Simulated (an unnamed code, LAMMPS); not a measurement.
# An extra electron or hole in a frame of liquid methanol from 298 K (96 atoms), part 2 of 4

Aim: add and remove one electron in a frame of liquid methanol from 298 K (96 atoms), with atoms held and relaxed, and read trapping energy and localisation.

unnamed code; Kohn-Sham DFT, PBE+D4, PAW (set soft_2), plane waves.

The cell: 16 C, 16 O and 64 H. The network of contacts between molecules at the start is that of the classical potential that made the cell. The Brillouin zone is sampled at Γ only, in a cell whose shortest periodic width is 10 Å. The liquid is relaxed first.

So far. Step 2 (Single point at the start): The r.m.s. force at the start is 0.82 eV/Å. Step 3 (Relaxation): The relaxation converged after 34 steps, 5.06 eV below its start, with a largest force component of 0.050 eV/Å.

**4. Single point at the relaxed geometry**

The electronic structure is read at the final geometry, in a run of its own.

input.yaml

```yaml
crystal:
  lattice:
    - [10.24796, 0.0, 0.0]
    - [0.0, 10.24796, 0.0]
    - [0.0, 0.0, 10.24796]
  atoms:
    - { symbol: C, position: [0.7356, 0.45675, 0.83765] }
    - { symbol: O, position: [0.61466, 0.49762, 0.89526] }
    - { symbol: H, position: [0.78246, 0.38039, 0.89701] }
    - { symbol: H, position: [0.8042, 0.53876, 0.8259] }
    - { symbol: H, position: [0.71426, 0.41577, 0.74113] }
    - { symbol: H, position: [0.63208, 0.51832, 0.98863] }
    [... 84 atom lines left out ...]
    - { symbol: C, position: [0.27386, 0.18094, 0.82414] }
    - { symbol: O, position: [0.29445, 0.04667, 0.79305] }
    - { symbol: H, position: [0.36688, 0.23466, 0.82823] }
    - { symbol: H, position: [0.22291, 0.19359, 0.91808] }
    - { symbol: H, position: [0.21346, 0.22442, 0.74714] }
    - { symbol: H, position: [0.37315, 0.01585, 0.84276] }
kpoints:
  mp_grid: { grid: [1, 1, 1] }
hamiltonian:
  xc: pbe
  dispersion: d4
scf:
  occupations: { method: gaussian, width: 0.05 }
output:
  forces: true
  stress: true
  populations: intrinsic
  dos:
    method: { smearing: { sigma: 0.15 } }
    de: 0.1
    projected: { site_lists: { C: [C], H: [H], O: [O] } }
  eigenvalues: true
  write_density: true
  write_potential: true
  volumetric_format: npy
```

Started as:

```sh
$ dft run input.yaml --threads 4 --pin off --max-ram 8192MiB --backend cpu --events-out ev --progress --plain --runs-dir out
```

Numbers of over 12 decimals in the logs are rounded to 6 here.

What it wrote:

```text
[...]
Crystal: 96 atoms, lattice volume = 1076.248 Å³
Basis set: ecut = 420 eV, 21079 PW (Γ), exchange–correlation on 144×144×144 points (8 copies of the dense FFT grid, shifted against one another)
Bands: 208, of which v1, the nominal top of the filled ones, is band 112 counted from 1 (111 counted from 0)
Symmetry: 1 space group operations
[...]
k-points: 1
[...]
SCF iter   1: F=—  HF=-14118.966797 eV  |F-HF|=—  |Δ(HF+E_count)|=         —  Δρ=3.68e-3  dr2=1.65e-1  ethr=1.77e-3  ⟨swp⟩=6.0  Hψ=970  notcnv=0  defer=35
[...]
SCF iter   8: F=-14118.931642 eV  HF=-14118.931642 eV  |F-HF|=2.06e-8  |Δ(HF+E_count)|=   5.44e-8  Δρ=2.72e-6  dr2=9.09e-8  ethr=4.46e-11  ⟨swp⟩=19.0  Hψ=1953  notcnv=0
SCF 1 converged in 8 iterations: F = -14118.931642 eV  dr2 = 9.09e-8
[...]
WARN: The input density's exchange-correlation potential varies sharply where the density is thin. Do not read a vacuum level from v_tot or v_xc, or from such a field of the output density. On a cell that repeats whose density bears no net charge and no dipole along the vacuum's axis use v_es (v_loc + v_h of the components); [...]
SCF converged after 8 iterations
Free energy (F): -14118.931642 eV
[...]
Internal energy: -14118.931642 eV  (E = F + TS)
E sigma→0 (E₀):  -14118.931642 eV
Fermi energy:    0.263633 eV
[...]
--- Forces (eV/Å), atoms counted from 1 ---
  atom   1  C     -0.00426728     0.00303015     0.00329952
  atom   2  O      0.00857742    -0.00301686    -0.00304698
  atom   3  H     -0.00204676     0.00133073    -0.00166260
  atom   4  H     -0.00232778    -0.00334293     0.00035657
  atom   5  H     -0.00044941     0.00071989    -0.00041326
  atom   6  H     -0.00037675     0.00061992    -0.00080922
  atom   7  C      0.00610536    -0.00105083     0.00675539
  atom   8  O     -0.00955236    -0.00837132    -0.01050007
  atom   9  H      0.00020578    -0.00245082     0.00171584
  atom  10  H      0.00518589     0.00235145    -0.00109033
  atom  11  H     -0.00674320     0.00457819     0.00551082
  atom  12  H      0.00216524     0.00563622    -0.00111936
  atom  13  C      0.00275865     0.00430520    -0.00342830
  atom  14  O     -0.00188096     0.00240214    -0.00274124
[...]
atom  95  H      0.00199530    -0.00057867     0.00461434
  atom  96  H     -0.00011887     0.00108589     0.00058392
  max |Σ_I F_I| component: 2.85e-4 eV/Å
--- Stress (GPa, compression-positive) ---
       -0.386385      -0.071171       0.009314
       -0.071171      -0.369028      -0.026852
        0.009314      -0.026852      -0.137998
  P = ⅓ Tr σ = -0.2978 GPa (-2.978 kbar)
--- Band table (eV) ---
[...]
--- intrinsic populations: 96 sites ---
  site symbol       q [e]
     0      C      4.3149
     1      O      6.5748
     2      H      0.8363
[...]
95      H      0.6319
  spilling = 0.000000 (of n_electrons = 224.000000)
```

Elapsed: 10 s, on 4 threads of Arm Neoverse V1, shared host; peak memory 0.96 GiB.

The program notes that the exchange-correlation potential is rough where the density is thin.

The run gave:

| Quantity | Value |
| --- | --- |
| free energy | -14118.9316 eV |
| free energy per atom | -147.0722 eV/atom |
| SCF cycles | 8 |
| pressure | -0.2978 GPa |
| r.m.s. force component | 0.00849 eV/Å |
| longest force | 0.05293 eV/Å |
| Fermi energy | 0.2636 eV |
| gap (highest filled to lowest empty level) | 4.612 eV |

Intrinsic-atomic-orbital charges by element:

```tsv
element	coordination	atoms	mean charge (e)	spread	least	most
C	all	16	-0.304	0.0083	-0.320	-0.288
H	all	64	0.220	0.0883	0.146	0.379
O	all	16	-0.577	0.0127	-0.616	-0.550
```

Density of states as counts of states in windows of 1 eV (from the Fermi level), total and the larger projections:

```tsv
from (eV)	to (eV)	total	O p	C p	H s
-10	-9	17.8	8.6	4.2	3.9
-9	-8	14.2	6.4	4.1	3.0
-8	-7	35.5	9.0	17.1	8.5
-7	-6	28.5	8.9	12.8	6.0
-6	-5	11.5	3.6	3.7	3.6
-5	-4	15.8	8.1	3.0	3.5
-4	-3	19.1	14.0	1.7	2.9
-3	-2	17.6	13.7	1.2	2.4
-2	2	0.0	0.0	0.0	0.0
2	3	3.4	0.1	0.4	1.4
3	4	18.0	0.5	2.6	5.8
4	5	20.3	0.7	3.4	5.9
```

Between -23 and -10 eV lie 64 more states.

The levels nearest the highest filled one (over half full), pooled over k-points and spins:

```tsv
level less the highest filled one (eV)	occupation
-0.565	2
-0.542	2
-0.531	2
-0.465	2
-0.406	2
0	2
4.61	0
5.30	0
5.45	0
5.50	0
5.58	0
5.75	0
```

Valence density in the ac plane at fractional y = 0.505, with atoms of O and H and C within 0.2 Å of it. It is the smooth field of the valence electrons, not physical close to the nuclei.

Ten steps, logarithmic in the rise over the least value, from '0' (0.0 e/Å³) to '9' (6.6 e/Å³), each cell a mean:
```
12466664310000024676311000000
02467776420000136897432210000
12566665420000147998655431000
12565433210000135776667642000
01333211000000012344566642000
00111000000000000112344321000
00000000000000000001222100000
22111221000000000000000000011
55333443100000000000000000124
98655653100000000000000000247
99767753100011111110000000258
87667653100123444431000000146
44345542001245666652000000023
11123321000246776642000000001
00001110000135665421000000000
00000000000124554210000000000
00000000000123554210000000000
00000000000123454321100000000
00000000000011234554210001111
11111000000000113565421112222
23333210000000012456431112333
46665320000000001344321011222
46777531000000001233210000112
24677542100000002454210000001
```
Columns run along a (10.2 Å), rows up along c (10.2 Å). Atoms in or near the plane, at fractional coordinates: O at (0.61, 0.90), H at (0.63, 0.99), C at (0.17, 0.94), H at (0.10, 0.85), H at (0.04, 0.08), C at (0.15, 0.54), O at (0.02, 0.56), H at (0.60, 0.20), C at (0.50, 0.42), H at (0.60, 0.47).

Electrostatic potential energy in the ac plane at fractional y = 0.505, with atoms of O and H and C within 0.2 Å of it. With pseudopotentials it is smooth inside the atoms' cores, unlike the true potential.

Ten even steps from '0' (-43 eV) to '9' (4 eV), each cell a mean:
```
99851048999999998515899999999
99840025799999995103889999999
99743356799999994002667899999
98427899999999998435413589999
99889999999999999998645689999
99999999999999999999888999999
99999999999999999999999999999
99999999999999999999999999999
78998889999999999999999999998
12664579999999999999999999983
00310058999999999999999999981
34620069999998888789999999996
99976789999986225138999999999
99999999999982003579999999999
99999999999985115899999999999
99999999999998778999999999999
99999999999999889999999999999
99999999999999999889999999999
99999999999999997248999999999
99999999999999998447999999999
88899999999999999877899999999
51568999999999999998999999999
63324899999999999989999999999
98644789999999999736999999999
```
Columns run along a (10.2 Å; values clipped at the 3rd and 97th percentile), rows up along c (10.2 Å). Atoms in or near the plane, at fractional coordinates: O at (0.61, 0.90), H at (0.63, 0.99), C at (0.17, 0.94), H at (0.10, 0.85), H at (0.04, 0.08), C at (0.15, 0.54), O at (0.02, 0.56), H at (0.60, 0.20), C at (0.50, 0.42), H at (0.60, 0.47).

Filled and empty levels are parted by 4.61 eV (at Γ alone); a semilocal functional tends to put such gaps too low. In a disordered cell it changes from sample to sample and from frame to frame. Mean intrinsic-atomic-orbital charges: C -0.30, H +0.22, O -0.58 e. The largest share in the top eV of filled states is O p (79 % of the projected weight), and in the lowest eV of empty states H s (52 % of the projected weight).

**5. An extra electron, atoms held**

The electron count changes by one with the atoms held: a vertical process, on a uniform background, with spin and a narrow Fermi–Dirac smearing. Its energy against the neutral cell hangs on the program's zero of potential.

input.yaml

```yaml
crystal:
  lattice:
    - [10.24796, 0.0, 0.0]
    - [0.0, 10.24796, 0.0]
    - [0.0, 0.0, 10.24796]
  atoms:
    [... the 96 atom lines of step 4 ...]
total_charge: -1
kpoints:
  mp_grid: { grid: [1, 1, 1] }
hamiltonian:
  xc: pbe
  dispersion: d4
scf:
  occupations: { method: fermi_dirac, width: 0.01 }
  lower_state_search: "off"
output:
  forces: true
  stress: true
  populations: true
  dos:
    method: { smearing: { sigma: 0.08 } }
    de: 0.1
    projected: { site_lists: { C: [C], H: [H], O: [O] } }
  eigenvalues: true
  write_density: true
  write_potential: true
  volumetric_format: npy
magnetization:
  spin_polarized: true
  initial_magnetization: 1
```

What it wrote:

```text
[...]
Crystal: 96 atoms, lattice volume = 1076.248 Å³
Basis set: ecut = 420 eV, 21079 PW (Γ), exchange–correlation on 144×144×144 points (8 copies of the dense FFT grid, shifted against one another)
Bands: 209, of which v1, the nominal top of the filled ones, is band 113 counted from 1 (112 counted from 0)
Symmetry: 1 space group operations
[...]
k-points: 1
[...]
Starting moments: Σ|m| = 1 μB on 96 of 96 sites
[...]
SCF iter   1: F=—  HF=-14159.297522 eV  |F-HF|=—  |Δ(HF+E_count)|=         —  Δρ=5.34e-2 (↑5.30e-2 ↓5.34e-2)  dr2=1.23e2  dr2_m=9.50e-3  M=1.000 μB ∫|m|=1.013 μB  β_m=1.00  ethr=3.10e-3  ⟨swp⟩=6.0  Hψ=1947  notcnv=0  defer=40
[...]
spin=Collinear: Resta preconditioning applied to the charge; magnetization (m = ρ↑ − ρ↓) channel mixes plain (no charge-response kernel on spin).
SCF iter   2: F=—  HF=-14131.420147 eV  |F-HF|=—  |Δ(HF+E_count)|=         —  Δρ=3.29e-2 (↑3.29e-2 ↓3.29e-2)  dr2=4.18e1  dr2_m=4.00e-4  M=0.943 μB ∫|m|=0.977 μB  β_m=0.30  ethr=3.10e-3  ⟨swp⟩=3.0  Hψ=701  notcnv=0  defer=180
[...]
SCF iter   9: F=—  HF=-14116.464593 eV  |F-HF|=—  |Δ(HF+E_count)|=   1.48e-3  Δρ=2.37e-4 (↑2.31e-4 ↓2.37e-4)  dr2=4.18e-5  dr2_m=5.31e-4  M=0.006 μB ∫|m|=0.042 μB  β_m=0.30  ethr=2.00e-7  ⟨swp⟩=3.0  Hψ=446  notcnv=0  defer=180
[...]
spin-set hold released at iteration 9 (site moments contracting): the magnetisation degrees of freedom join the quasi-Newton model from the next iteration; the mixer history was flushed
SCF iter  10: F=—  HF=-14116.465616 eV  |F-HF|=—  |Δ(HF+E_count)|=   1.02e-3  Δρ=1.50e-4 (↑1.46e-4 ↓1.50e-4)  dr2=2.71e-5  dr2_m=2.12e-4  M=0.038 μB ∫|m|=0.058 μB  β_m=0.56  ethr=1.86e-8  ⟨swp⟩=3.0  Hψ=626  notcnv=0  defer=180
SCF iter  11: F=—  HF=-14116.466057 eV  |F-HF|=—  |Δ(HF+E_count)|=   4.41e-4  Δρ=5.98e-5 (↑5.98e-5 ↓5.98e-5)  dr2=4.02e-6  dr2_m=3.48e-5  M=0.011 μB ∫|m|=0.019 μB  β_m=0.62  ethr=1.21e-8  ⟨swp⟩=4.0  Hψ=607  notcnv=0  defer=180
[...]
SCF iter  17: F=-14116.466103 eV  HF=-14116.466103 eV  |F-HF|=3.57e-10  |Δ(HF+E_count)|=   5.28e-9  Δρ=3.25e-7 (↑3.25e-7 ↓3.21e-7)  dr2=1.16e-10  dr2_m=1.00e-9  M=-0.000 μB ∫|m|=0.000 μB  β_m=0.75  ethr=1.00e-12  ⟨swp⟩=6.0  Hψ=2048  notcnv=0
SCF iter  18: F=-14116.466103 eV  HF=-14116.466103 eV  |F-HF|=1.46e-11  |Δ(HF+E_count)|=   1.04e-9  Δρ=7.89e-8 (↑7.87e-8 ↓7.89e-8)  dr2=1.82e-11  dr2_m=5.71e-11  M=-0.000 μB ∫|m|=0.000 μB  ethr=1.00e-12  ⟨swp⟩=5.0  Hψ=1586  notcnv=0
WARN: the starting moments were not kept: the SCF closed with an absolute magnetisation of 1.2e-5 μB, where they sum to 1 μB in size (96 sites). That is at most 0.1 of that sum. Measured as dr2_m measures the in/out step, that magnetisation stands 1.2e-12 eV from none, [...]
SCF 1 converged in 18 iterations: F = -14116.466103 eV  dr2 = 1.82e-11
[...]
SCF converged after 18 iterations
Magnetization: -0.0000 μB (112.5000 up, 112.5000 down)
Absolute magnetization: 0.0000 μB (∫|ρ↑−ρ↓|, with the PAW one-centre terms)
[...]
Per-site moments (μB) at R_I (Å): [(2.4157525460452633e-8, 0.452356), (-3.8824739601951294e-8, 0.410937), (-8.350324572509936e-9, 0.454316), (-2.069434494914727e-8, 0.454697), (-2.0500773254642122e-8, 0.452356), [...]
Free energy (F): -14116.466103 eV
[...]
Internal energy: -14116.452240 eV  (E = F + TS)
E sigma→0 (E₀):  -14116.459172 eV
Entropy (-TS):   -0.013863 eV (-0.144 meV/atom)
Fermi energy:    2.511233 eV
[...]
Σ components = -14116.466103   (vs F -14116.466103, Δ=0.00e0)
--- Forces (eV/Å), atoms counted from 1 ---
  atom   1  C     -0.00393362     0.01428919    -0.00634918
  atom   2  O     -0.00290723     0.03009610    -0.05424725
  atom   3  H      0.00960087    -0.01307853     0.01041608
  atom   4  H      0.00488181     0.00746060     0.00854974
[...]
atom  96  H      0.00216130     0.01811992     0.02283977
  max |Σ_I F_I| component: 2.46e-6 eV/Å
--- Stress (GPa, compression-positive) ---
       -0.293178      -0.070914       0.018710
       -0.070914      -0.311751      -0.027097
        0.018711      -0.027097      -0.070327
  P = ⅓ Tr σ = -0.2251 GPa (-2.251 kbar)
--- Band table (eV) ---
[...]
--- Löwdin populations: 96 sites ---
  site symbol       q [e]    m [muB]
     0      C      4.2489    -0.0000
     1      O      6.5182    -0.0000
     2      H      0.8298     0.0000
[...]
95      H      0.6291    -0.0000
  spilling = 0.014947 (of n_electrons = 225.000000)
```

Wall time 35 s (4 threads); peak memory 1.5 GiB; 2.3 min of CPU time.

The program notes that starting moments were not kept.

An extra electron, atoms held: the energy stands 2.47 eV above that of the reference. An odd electron should give 1 μB; this run ended with the carrier shared between both spins.

The levels nearest the highest filled one (over half full), pooled over k-points and spins:

```tsv
level less the highest filled one (eV)	occupation
-4.69	1
-4.69	1
0	0.5
0	0.5
0.684	0
0.684	0
0.811	0
0.811	0
```

(Continued in part 3 of 4.)

[Logs are printed without paths, hosts, clocks, repeated set-up lines and the standing remarks that a program may print on its own settings, such as how far it seeks lower states.]

[Hosts, paths, dates, database ids (printed as entryN), source tags and the programs' standing remarks are cut or masked in the printed files.]
